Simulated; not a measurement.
# Simulated STM of Zr(0001)-(2x1)-Cl, fcc site, part 2 of 3

Aim: Tersoff-Hamann images and vacuum spectra of Zr(0001)-(2x1)-Cl, fcc site.

Plane-wave DFT, PBE, built-in PAW (the session's first sound run).

So far, work function, upper face (eV): step 2 (relaxation) 4.09.

## Step 3: Images and spectra

This step: plane-wave DFT, PBE, built-in PAW; Tersoff-Hamann images.

In the Tersoff-Hamann model the current follows the density of the states between the Fermi level and the bias, at the tip's place. That density is a faint tail, so the mesh is dense, empty bands are added and converged tightly, and narrow windows give the spectrum.

input.yaml reads:

```yaml
crystal:
  lattice:
    - [6.46, 0.0, 0.0]
    - [1.615, 2.7972620542, 0.0]
    - [0.0, 0.0, 26.8399197407]
  atoms:
    - { symbol: Zr, position: [0.33333333, 0.66666667, 0.3166924522] }
    - { symbol: Zr, position: [0.83333333, 0.66666667, 0.3166924522] }
    - { symbol: Zr, position: [0.0, 0.0, 0.4125457567] }
    - { symbol: Zr, position: [0.5, 0.0, 0.4125457567] }
    - { symbol: Zr, position: [0.3294389798, 0.6705610202, 0.5140132247] }
    - { symbol: Zr, position: [0.8364725909, 0.6635274091, 0.5093971028] }
    - { symbol: Zr, position: [-0.0142599967, 0.0142599967, 0.6046115941] }
    - { symbol: Zr, position: [0.5141579473, -0.0141579473, 0.6036510533] }
    - { symbol: Cl, position: [0.1805748072, 0.3194251928, 0.6721017345] }
kpoints:
  mp_grid: { grid: [12, 24, 1] }
hamiltonian:
  xc: pbe
scf:
  occupations: { method: fermi_dirac, width: 0.05 }
  convergence: { dr2_threshold: 1.0e-09 }
  n_extra_bands: 20
efield:
  axis: 3
  dipole_correction: true
  ramp_position: 0.97
  ramp_width: 0.06
output:
  band_densities:
    - { e_range: [-0.3, 0] }
    - { e_range: [-1.0, 0] }
    - { e_range: [-2.0, 0] }
    - { e_range: [0, 0.3] }
    - { e_range: [0, 1.0] }
    - { e_range: [0, 2.0] }
    - { e_range: [-2.0, -1.8] }
    - { e_range: [-1.8, -1.6] }
    - { e_range: [-1.6, -1.4] }
    - { e_range: [-1.4, -1.2] }
    - { e_range: [-1.2, -1.0] }
    - { e_range: [-1.0, -0.8] }
    - { e_range: [-0.8, -0.6] }
    - { e_range: [-0.6, -0.4] }
    - { e_range: [-0.4, -0.2] }
    - { e_range: [-0.2, 0.0] }
    - { e_range: [0.0, 0.2] }
    - { e_range: [0.2, 0.4] }
    - { e_range: [0.4, 0.6] }
    - { e_range: [0.6, 0.8] }
    - { e_range: [0.8, 1.0] }
    - { e_range: [1.0, 1.2] }
    - { e_range: [1.2, 1.4] }
    - { e_range: [1.4, 1.6] }
    - { e_range: [1.6, 1.8] }
    - { e_range: [1.8, 2.0] }
  band_residual_tolerance: 0.0001
  dos: { projected: true, e_range: [-5, 4] }
  write_potential: true
  write_density: true
  volumetric_format: npy
```

The run is started by

```
$ dft run input.yaml --threads 4 --pin off --max-ram 6144MiB --backend cpu --events-out ev --progress --plain --runs-dir out
```

Numbers of over 12 decimals in the logs are rounded to 6 here.

What it wrote:

```text
[...]
Crystal: 9 atoms, lattice volume = 485.006 Å³
Basis set: ecut = 420 eV, 9537 PW (Γ)
Bands: 72, of which v1, the nominal top of the filled ones, is band 52 counted from 1 (51 counted from 0)
Symmetry: 2 space group operations
[...]
k-points: 85 of 288 (time reversal used)
[...]
SCF iter   1: F=—  HF=-34549.989845 eV  |F-HF|=—  |Δ(HF+E_count)|=         —  Δρ=5.47e-3  dr2=1.58e0  ethr=1.77e-3  p=0.010 e·Å  D=3.68e-3 V/Å  ΔV_dip=-0.10 eV  dr2_dipole=1.51e-2  V_vac-E_F(+/−)=4.01/4.11 eV  ⟨swp⟩=7.6  Hψ=27042  notcnv=0  defer=109
[...]
SCF iter  11: F=-34549.949259 eV  HF=-34549.949259 eV  |F-HF|=1.16e-10  |Δ(HF+E_count)|=  5.82e-10  Δρ=1.69e-7  dr2=4.08e-10  ethr=1.00e-12  p=0.008 e·Å  D=2.99e-3 V/Å  ΔV_dip=-0.08 eV  dr2_dipole=5.55e-12  V_vac-E_F(+/−)=4.10/4.18 eV  ⟨swp⟩=18.5  Hψ=20881  notcnv=0
SCF 1 converged in 11 iterations: F = -34549.949259 eV  dr2 = 4.08e-10
[...]
NSCF: frozen V_eff on 46 k-points
efield: sawtooth ramp at fractional position 0.9700 (kept from the solve that this one continues, or follows in the run), width 0.0600; the density the first Hamiltonian is built on has a dipole p = 0.008 e·Å; the dipole correction subtracts the counter field D = 2.99e-3 V/Å, which shifts the + side's vacuum level by -0.08 eV against the − side's; the planar-averaged density in the ramp window peaks in size at 6.2e-7 e/Å³
WARN: The output density's exchange-correlation potential varies sharply where the density is thin. Do not read a vacuum level from v_tot or v_xc, or from such a field of the output density. On a cell that repeats whose density bears no net charge and no dipole along the vacuum's axis use v_es (v_loc + v_h of the components); under efield.dipole_correction with no amplitude use v_es + v_field, which holds any externa [...]
SCF converged after 11 iterations
Free energy (F): -34549.949259 eV
[...]
Internal energy: -34549.845899 eV  (E = F + TS)
E sigma→0 (E₀):  -34549.897579 eV
Entropy (-TS):   -0.103360 eV (-11.484 meV/atom)
Fermi energy:    3.360912 eV
Dipole field:    D = 0.002989 V/Å  (p = 0.008012 e·Å, saw-weighted, corrected)
Work function:   Φ+ = 4.0966 eV   Φ− = 4.1768 eV
[...]
--- Band table (eV; the first three rows and the last of 85) ---
  k-point 0: bands = [... 48 lower, 3.4086, 3.6547, 3.9013, 4.0160, 4.1651, 4.1697, 4.2154, 4.2276, ... 16 higher]
  k-point 1: bands = [... 48 lower, 3.4057, 3.6436, 3.8432, 3.9486, 4.0931, 4.1375, 4.1837, 4.2469, ... 16 higher]
  k-point 2: bands = [... 48 lower, 3.3763, 3.6041, 3.6985, 3.7740, 3.9301, 4.0030, 4.1504, 4.2983, ... 16 higher]
  k-point 84: bands = [... 48 lower, 2.7202, 2.7748, 3.0140, 3.0160, 3.1325, 3.4325, 3.4847, 3.5519, ... 16 higher]
--- Band densities, each state counted as filled ---
  window                                       electrons  max residual (eV)  cut levels
  e_range: [-0.3, 0]                            3.381944             3.4e-6           0
  e_range: [-1, 0]                             11.472222             3.4e-6           0
  e_range: [-2, 0]                             21.194444             3.4e-6           0
  e_range: [0, 0.3]                             3.937500             3.3e-5           0
  e_range: [0, 1]                              13.812500             3.4e-5           0
  e_range: [0, 2]                              25.847222             3.5e-5           0
  e_range: [-2, -1.8]                           2.541667             2.5e-6           0
  e_range: [-1.8, -1.6]                         1.687500             2.4e-6           0
  e_range: [-1.6, -1.4]                         1.340278             2.3e-6           0
  e_range: [-1.4, -1.2]                         2.048611             2.4e-6           0
  e_range: [-1.2, -1]                           2.104167             2.3e-6           0
  e_range: [-1, -0.8]                           2.576389             2.7e-6           0
  e_range: [-0.8, -0.6]                         2.888889             2.4e-6           0
  e_range: [-0.6, -0.4]                         1.875000             2.7e-6           0
  e_range: [-0.4, -0.2]                         1.618056             3.3e-6           0
  e_range: [-0.2, 0]                            2.513889             3.4e-6           0
  e_range: [0, 0.2]                             2.409722             2.9e-5           0
  e_range: [0.2, 0.4]                           3.138889             3.3e-5           0
  e_range: [0.4, 0.6]                           2.104167             3.2e-5           0
  e_range: [0.6, 0.8]                           2.493056             3.3e-5           0
  e_range: [0.8, 1]                             3.666667             3.4e-5           0
  e_range: [1, 1.2]                             3.020833             3.5e-5           0
  e_range: [1.2, 1.4]                           2.298611             3.5e-5           0
  e_range: [1.4, 1.6]                           2.375000             3.3e-5           0
  e_range: [1.6, 1.8]                           3.173611             3.5e-5           0
  e_range: [1.8, 2]                             1.166667             2.6e-5           0
```

The job ended after 5.1 min (4 threads of Arm Neoverse N1, shared host; peak memory 3.2 GiB).

In the SCF lines HF is the Harris–Foulkes energy and dr2 the Hartree energy of the density residual, in eV; the loop may stop once dr2 is under the threshold and the program's other checks hold. Hψ counts applications of the Hamiltonian.

This step gave:

```yaml
energy_at_zero_smearing: -34549.8976 eV
work_function_upper_face: 4.097 eV
work_function_lower_face: 4.177 eV
dipole_along_the_normal: 0.008012 e·Å
decay_constant_at_minus_0p3_v: 1.194 Å⁻¹
decay_constant_at_minus_1_v: 1.234 Å⁻¹
decay_constant_at_minus_2_v: 1.267 Å⁻¹
decay_constant_at_plus_0p3_v: 1.147 Å⁻¹
decay_constant_at_plus_1_v: 1.074 Å⁻¹
decay_constant_at_plus_2_v: 0.9793 Å⁻¹
step_between_the_vacuum_levels: -0.08022 eV
```

Tip height over the top atom over a1 and a2. Constant current at the density 3.852e-05 e/Å^3, sample bias +2 V.

Ten even steps from '0' (3.34 Å) to '9' (3.66 Å):
```
46789998765432210000123
46789998765432210000123
46789998765432210000123
46788988765432210000123
46788988765432210000123
46789988765432210000023
46789988765432210000023
46789988765432210000023
46789988764432210000023
46789998764332211000013
46789998764332211000023
46799998764332211000023
46799998765332211000023
46799998765332211000123
46799998765432211100123
46799998765432211100123
46799999765432211101123
46799999865432211111123
46789999865432211111123
46789999865432211111123
46789999865432211101123
46789999865432211001123
46789998865432211001123
46789998765432211000123
```
Columns: a1 from 0 to 0.978; rows upwards: a2 from 0 to 0.958.

Tip height over the top atom over a1 and a2. Constant current at the density 1.536e-06 e/Å^3, sample bias -0.3 V.

Values in Å, 12 rows by 16 columns, each cell a mean:
```
3.47 3.39 3.28 3.15 3.05 3.10 3.27 3.46 3.57 3.66 3.70 3.70 3.68 3.64 3.59 3.53
3.45 3.39 3.29 3.17 3.07 3.12 3.29 3.47 3.58 3.66 3.69 3.69 3.66 3.61 3.55 3.50
3.41 3.36 3.27 3.17 3.09 3.14 3.31 3.49 3.59 3.67 3.70 3.69 3.65 3.59 3.51 3.45
3.35 3.31 3.25 3.16 3.09 3.15 3.32 3.50 3.61 3.68 3.71 3.70 3.65 3.57 3.47 3.39
3.29 3.25 3.20 3.13 3.07 3.15 3.32 3.51 3.62 3.70 3.72 3.71 3.66 3.57 3.45 3.35
3.25 3.19 3.15 3.09 3.05 3.13 3.32 3.51 3.62 3.71 3.74 3.73 3.68 3.59 3.46 3.33
3.25 3.17 3.11 3.06 3.01 3.11 3.30 3.51 3.62 3.71 3.75 3.74 3.70 3.62 3.50 3.36
3.30 3.19 3.10 3.03 2.99 3.08 3.29 3.49 3.62 3.71 3.75 3.76 3.72 3.65 3.54 3.41
3.36 3.24 3.12 3.03 2.97 3.06 3.27 3.48 3.61 3.70 3.75 3.76 3.73 3.68 3.58 3.47
3.42 3.30 3.16 3.05 2.97 3.05 3.25 3.47 3.59 3.69 3.74 3.75 3.73 3.69 3.60 3.51
3.45 3.35 3.21 3.08 2.99 3.05 3.25 3.46 3.58 3.68 3.72 3.74 3.73 3.68 3.61 3.54
3.47 3.38 3.25 3.12 3.02 3.07 3.26 3.46 3.57 3.67 3.71 3.72 3.71 3.67 3.61 3.54
```
Columns: a1 from 0 to 0.978; rows upwards: a2 from 0 to 0.958.

Tip height over the top atom over a1 and a2. Constant current at the density 3.312e-06 e/Å^3, sample bias -1 V.

Values in Å, 12 rows by 16 columns, each cell a mean:
```
3.43 3.39 3.34 3.32 3.32 3.34 3.39 3.47 3.54 3.60 3.63 3.63 3.62 3.58 3.52 3.47
3.43 3.39 3.33 3.29 3.28 3.31 3.38 3.47 3.54 3.60 3.63 3.63 3.60 3.56 3.51 3.47
3.43 3.40 3.34 3.29 3.25 3.28 3.36 3.47 3.55 3.61 3.63 3.62 3.59 3.55 3.49 3.46
3.43 3.41 3.37 3.31 3.26 3.27 3.35 3.47 3.55 3.61 3.64 3.63 3.59 3.54 3.48 3.45
3.43 3.42 3.40 3.34 3.28 3.28 3.35 3.47 3.56 3.62 3.65 3.64 3.60 3.54 3.48 3.44
3.43 3.44 3.42 3.38 3.32 3.30 3.36 3.47 3.56 3.63 3.66 3.65 3.61 3.55 3.48 3.44
3.43 3.44 3.44 3.41 3.36 3.33 3.37 3.47 3.56 3.63 3.66 3.66 3.63 3.57 3.49 3.44
3.43 3.44 3.45 3.43 3.39 3.36 3.38 3.47 3.56 3.63 3.67 3.67 3.64 3.58 3.51 3.45
3.43 3.43 3.44 3.43 3.41 3.38 3.40 3.47 3.55 3.63 3.66 3.67 3.65 3.60 3.52 3.46
3.43 3.42 3.42 3.42 3.41 3.39 3.41 3.48 3.55 3.62 3.66 3.67 3.65 3.60 3.53 3.47
3.43 3.40 3.39 3.39 3.39 3.39 3.41 3.48 3.54 3.61 3.65 3.66 3.64 3.60 3.54 3.48
3.43 3.39 3.37 3.36 3.36 3.37 3.41 3.48 3.54 3.60 3.64 3.65 3.63 3.59 3.53 3.48
```
Columns: a1 from 0 to 0.978; rows upwards: a2 from 0 to 0.958.

Tip height over the top atom over a1 and a2. Constant current at the density 5.865e-06 e/Å^3, sample bias -2 V.

Ten even steps from '_' (3.41 Å) to '@' (3.65 Å):
```
__..--==++******++==----::::::::::....________
....::--==++++++++==----::::::::....__________
..::::--==========------::::::::....________..
..::------======------::::::::::....________..
::----====----------::::::::::::....________..
::--======------::::::::::::::::..________..::
--==++++====--::::::::::::::::::....______..::
--==++++++==--::::....::::::::::....______..::
==++******++==--::....::::::::::::..______..--
==++######**==--::....::::::--::::..______..--
==**##%%####++==::......::::----::..______..--
==**##%%%%##**==--::....::------::..______..--
==**%%@@@@%%##++--::..::::------::::..____..--
==**%%@@@@@@##**==::::::::--------::..____..--
==**%%@@@@@@%%**++--::::::--------::..____..::
--**##@@@@@@%%##++--::::::--------::..______::
--++##@@@@@@@@##**==--::::::------::..______::
::++##%%@@@@@@%%**==--::::::------::....____..
::==**%%@@@@@@%%**++--::::::------::....____..
..--++##%%@@@@%%**++--::::::------::....____..
..--++##%%%%%%%%**++==--::::::--::::....______
..::==**##%%%%##**++==--::::::::::::....______
__::--++**######**++==--::::::::::::..________
__..--==****##****++==--::::::::::....________
```
Columns: a1 from 0 to 0.978; rows upwards: a2 from 0 to 0.958.

Density over a1 and a2. Constant height 3.5 Å over the top atom, sample bias -0.3 V.

Ten even steps from '0' (0.44 × 1e-6 e/Å³) to '9' (2.94 × 1e-6 e/Å³):
```
43211000123467788877654
43211000123467788776554
33211000123467788776544
33211000123467787766544
32211000123567787765443
32211000123567887765433
22211000123567888765433
22111000123567888765432
21110000124568888765432
21110000124578898765432
11100000124578998865432
11000000124578999875432
11000000123578999876432
21000000123578999976532
21000000123578999986532
21000000123568999987543
21100000123568999987643
32100000123568999987653
32100000123567999987654
32100000023467899987654
32110000023467899987654
43210000123467899987654
43210000123467889887654
43210000123467888887654
```
Columns: a1 from 0 to 0.978; rows upwards: a2 from 0 to 0.958.

Table of local density of states 4 A over the top atom by energy, zero at the Fermi level; values in e/(Å³ eV):

| energy (eV) | mean over the cell | over Cl (atom 9) | over Zr (atom 7) |
| --- | --- | --- | --- |
| -1.90 | 9.8e-7 | 2.0e-6 | 7.6e-7 |
| -1.70 | 6.7e-7 | 1.4e-6 | 5.0e-7 |
| -1.50 | 3.3e-7 | 6.9e-7 | 2.9e-7 |
| -1.30 | 8.6e-7 | 2.0e-6 | 8.1e-7 |
| -1.10 | 5.9e-7 | 1.1e-6 | 6.4e-7 |
| -0.90 | 5.4e-7 | 9.7e-7 | 4.7e-7 |
| -0.70 | 7.4e-7 | 9.9e-7 | 6.3e-7 |
| -0.50 | 6.6e-7 | 6.4e-7 | 5.5e-7 |
| -0.30 | 1.2e-6 | 4.0e-7 | 9.0e-7 |
| -0.10 | 1.6e-6 | 5.5e-7 | 1.7e-6 |
| 0.10 | 2.2e-6 | 1.0e-6 | 2.0e-6 |
| 0.30 | 2.1e-6 | 2.2e-6 | 2.0e-6 |
| 0.50 | 1.9e-6 | 1.4e-6 | 1.5e-6 |
| 0.70 | 3.3e-6 | 2.0e-6 | 2.5e-6 |
| 0.90 | 5.6e-6 | 6.3e-6 | 5.8e-6 |
| 1.10 | 1.1e-5 | 1.6e-5 | 1.2e-5 |
| 1.30 | 8.3e-6 | 1.2e-5 | 8.4e-6 |
| 1.50 | 9.8e-6 | 1.1e-5 | 9.3e-6 |
| 1.70 | 1.2e-5 | 1.7e-5 | 1.2e-5 |
| 1.90 | 1.6e-5 | 2.4e-5 | 1.5e-5 |

States from 0 to 2 eV. Planar mean of the window's density against height over the top atom:

| height over the top atom (Å) | planar mean of the window's density (e/Å³) |
| --- | --- |
| 1.50 | 0.00220 |
| 1.75 | 0.00130 |
| 2.00 | 7.7e-4 |
| 2.25 | 4.7e-4 |
| 2.50 | 2.8e-4 |
| 2.75 | 1.7e-4 |
| 3.00 | 1.0e-4 |
| 3.25 | 6.3e-5 |
| 3.50 | 3.9e-5 |
| 3.75 | 2.4e-5 |
| 4.00 | 1.4e-5 |
| 4.25 | 8.8e-6 |
| 4.50 | 5.4e-6 |
| 4.75 | 3.4e-6 |
| 5.00 | 2.1e-6 |
| 5.25 | 1.3e-6 |
| 5.50 | 8.0e-7 |
| 5.75 | 5.0e-7 |
| 6.00 | 3.2e-7 |
| 6.25 | 2.0e-7 |
| 6.50 | 1.3e-7 |
| 6.75 | 8.4e-8 |
| 7.00 | 5.7e-8 |

Projected DOS per atom over height of the atomic layer and energy from the Fermi level. Layers: Zr2 Zr2 Zr2 Zr2 Cl from below.

Ten even steps from '_' (0.04 states/eV) to '@' (2.51 states/eV), each cell a mean:
```
==--::==__
++----==__
--::::--__
++++====__
==++**++__
****##%%__
##++++++__
@@++==++__
%%==--++__
++----==__
**##****__
++======__
--------__
==++**++__
--++==--__
::====::__
......____
__________
__________
________--
________..
________..
```
Columns: height of the atomic layer (Å) from 8.5 to 18.0 (not evenly spaced); rows upwards: energy from the Fermi level (eV) from -4.97 to 3.01.

Band density in the ca plane at fractional y = 0.000, with atoms of Zr within 0.2 Å of it.

Ten steps, logarithmic in the rise over the least value, from '0' (0.00 × 1e-2 Å⁻³) to '9' (4.54 × 1e-2 Å⁻³), each cell a mean:
```
87789998888876567789998764321000000000000000
87678888888876667789998765321000000000000000
87666777777777766678888765421000000000000000
87666677776677776677888765421000000000000000
87666677766677766677888765421000000000000000
77666777777777666678888765421000000000000000
77678888777776666789998765321000000000000000
77789988877776566799998764321000000000000000
77789989877776567899997654321000000000000000
77779988877776567899997544210000000000000000
77667887777776666778876543210000000000000000
76666677777777766666665433210000000000000000
87665667777777776666654322210000000000000000
87666677777777776667764323321000000000000000
87677887778876677788875433321000000000000000
87779998888876567899987543321000000000000000
87789999888876567899998654321000000000000000
```
Columns run along c (16.0 Å, from fractional 0.34 to 0.94 of the cell), rows up along a (6.5 Å). Atoms in or near the plane, at fractional coordinates: Zr at (0.41, 0.00), Zr at (0.41, 0.50), Zr at (0.60, 0.99), Zr at (0.60, 0.51).

Band density in the ca plane at fractional y = 0.000, with atoms of Zr within 0.2 Å of it.

Ten steps, logarithmic in the rise over the least value, from '0' (0.00 Å⁻³) to '9' (0.15 Å⁻³), each cell a mean:
```
77789999888888888889999753210000000000000000
77678998777888887789998754210000000000000000
77777887777788777778888764311000000000000000
77777777777788766778888764321000000000000000
77777777776788766778888764321000000000000000
77777887777778777778888764321000000000000000
77778998777788887789998764321000000000000000
77789999887788888889999754211000000000000000
77789999887788889999998653210000000000000000
77789999877788888899997543210000000000000000
77778888777778888778875443210000000000000000
77777777777788877666654333211000000000000000
77777777777788766666653223221000000000000000
77777777777788777667664223221000000000000000
77678888777788888788875333210000000000000000
77779998888888888899997532210000000000000000
77789999888888888999998643210000000000000000
```
Columns run along c (16.0 Å, from fractional 0.34 to 0.94 of the cell), rows up along a (6.5 Å). Atoms in or near the plane, at fractional coordinates: Zr at (0.41, 0.00), Zr at (0.41, 0.50), Zr at (0.60, 0.99), Zr at (0.60, 0.51).

Band density in the ca plane at fractional y = 0.000, with atoms of Zr within 0.2 Å of it.

Ten steps, logarithmic in the rise over the least value, from '0' (0.00 Å⁻³) to '9' (0.27 Å⁻³), each cell a mean:
```
88889999888888888899998643110000000000000000
87778998777788888789998643210000000000000000
87777887777788877788887653210000000000000000
77777777777788777888887653210000000000000000
77777777777788777888887654210000000000000000
87777887777778777788887653210000000000000000
87778998777778888789998653210000000000000000
88889999877788888889998643210000000000000000
88889999877788888899998643210000000000000000
88789999877778888889997543210000000000000000
87778888777778888888875443321000000000000000
77777777777778877777754333321000000000000000
77777777777788877777654333321000000000000000
77777777777788877777764333321000000000000000
87778888777778888888875433211000000000000000
87788999877888888899997532110000000000000000
88889999888888888899998642110000000000000000
```
Columns run along c (16.0 Å, from fractional 0.34 to 0.94 of the cell), rows up along a (6.5 Å). Atoms in or near the plane, at fractional coordinates: Zr at (0.41, 0.00), Zr at (0.41, 0.50), Zr at (0.60, 0.99), Zr at (0.60, 0.51).

By hand: a state at energy E under a flat barrier decays with κ = 0.512 √(barrier in eV) Å⁻¹. For the window at +0.3 V the mean barrier is 4.10 − (+0.15) = 3.95 eV, so κ = 1.02 Å⁻¹ for states at the zone centre; the fit gives 1.15 Å⁻¹. It is larger, as for states with momentum along the surface, which decay faster.

Over the biases and setpoints the corrugation runs from 0.19 to 0.81 Å.

[end of part 2 of 3]

[Logs are printed without paths, hosts, clocks, repeated set-up lines and the standing remarks that a program may print on its own settings, such as how far it seeks lower states.]

[Hosts, paths, dates, database ids (printed as entryN), source tags and the programs' standing remarks are cut or masked in the printed files.]
